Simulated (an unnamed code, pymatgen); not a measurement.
# From a powder pattern to the unit cell

The list is the powder pattern of one crystalline phase, taken with Mo Kα1 X-rays, λ = 0.7093 Å. Its formula is Cs2SrSi2.

The pattern is calculated, not measured: kinematic powder X-ray diffraction, neutral independent atoms without anomalous dispersion, Lorentz-polarisation factor of an unpolarised beam without monochromator (pymatgen; isotropic B of 1.2 Å² (Cs), 1.49 Å² (Sr) and 1.93 Å² (Si)). Listed are lines of intensity 0.5 or more between 1° and 30°, the first 28.

| 2θ (°) | I |
| --- | --- |
| 5.214 | 25.2 |
| 8.867 | 2.0 |
| 10.440 | 33.6 |
| 11.544 | 5.3 |
| 11.994 | 5.5 |
| 13.086 | 100.0 |
| 15.588 | 6.5 |
| 15.687 | 5.2 |
| 15.927 | 13.6 |
| 16.994 | 26.8 |
| 17.787 | 5.5 |
| 19.198 | 0.7 |
| 19.793 | 18.6 |
| 19.985 | 22.8 |
| 20.218 | 3.9 |
| 20.592 | 2.1 |
| 20.967 | 3.9 |
| 23.139 | 3.7 |
| 23.207 | 6.3 |
| 24.123 | 9.0 |
| 24.223 | 5.4 |
| 24.697 | 2.1 |
| 25.139 | 1.4 |
| 26.293 | 0.7 |
| 26.348 | 9.3 |
| 26.527 | 3.1 |
| 27.021 | 1.2 |
| 27.112 | 6.8 |

Q: What are the crystal system, the lattice parameters and the possible space groups?

A cell with tetragonal axes accounts for every line: 1/d² = (h² + k²)/a² + l²/c². Least squares over the listed lines gives 1/a² = 0.043395 and 1/c² = 0.004113 Å⁻².

```
2θ (°)  1/d² obs  hkl  1/d² calc
 5.214   0.01645  002    0.01645
 8.867   0.04751  101    0.04751
10.440   0.06581  004    0.06581
11.544   0.08042  103    0.08041
11.994   0.08678  110    0.08679
13.086   0.10323  112    0.10324
15.588   0.14622  105    0.14622
15.687   0.14807  006    0.14806
15.927   0.15260  114    0.15260
16.994   0.17358  200    0.17358
17.787   0.19002  202    0.19003
19.198   0.22108  211    0.22109
19.793   0.23485  116    0.23485
19.985   0.23938  204    0.23939
```

(The table shows the first 14 lines; the rest index alike.) Cell: a = 4.8004 Å, c = 15.5928 Å; volume 359.3 Å³.

All indices obey h+k+l=2n, so the lattice is body-centred (I). The space group sets no further condition on zones or rows. Absences alone leave I4, I-4, I4/m, I422, I4mm, I-4m2, I-42m and I4/mmm; intensities must choose among them.

In the model, 2 formula units of Cs2SrSi2 fill the cell, 35.9 Å³ a site, density 3.79 g/cm³.

The structure behind the pattern is Cs2SrSi2 in I4/mmm (no. 139):

```csv
site,atom,x,y,z
4d,Cs,1/2,0,1/4
2a,Sr,0,0,0
4e,Si,1/2,1/2,0.0720
```

The structure is made up (other elements in a known structure type) and was relaxed with DFT (PBEsol) in that symmetry; it need not be stable.

What the underlying runs cost (Cs2SrSi2), all on 4 threads of Intel Xeon Platinum 8488C (Sapphire Rapids), shared host:

| program | run | level | atoms | k-mesh | cutoff | wall time |
| --- | --- | --- | --- | --- | --- | --- |
| pymatgen | X-ray powder pattern | – | – | – | – | 1.1 s |
| unnamed code | cell relaxation | PBEsol | 5 | 7×7×7 | 420 eV | 26 s |

[Logs are printed without paths, hosts, clocks, repeated set-up lines and the standing remarks that a program may print on its own settings, such as how far it seeks lower states.]

[A formula made up here can match a known compound.]
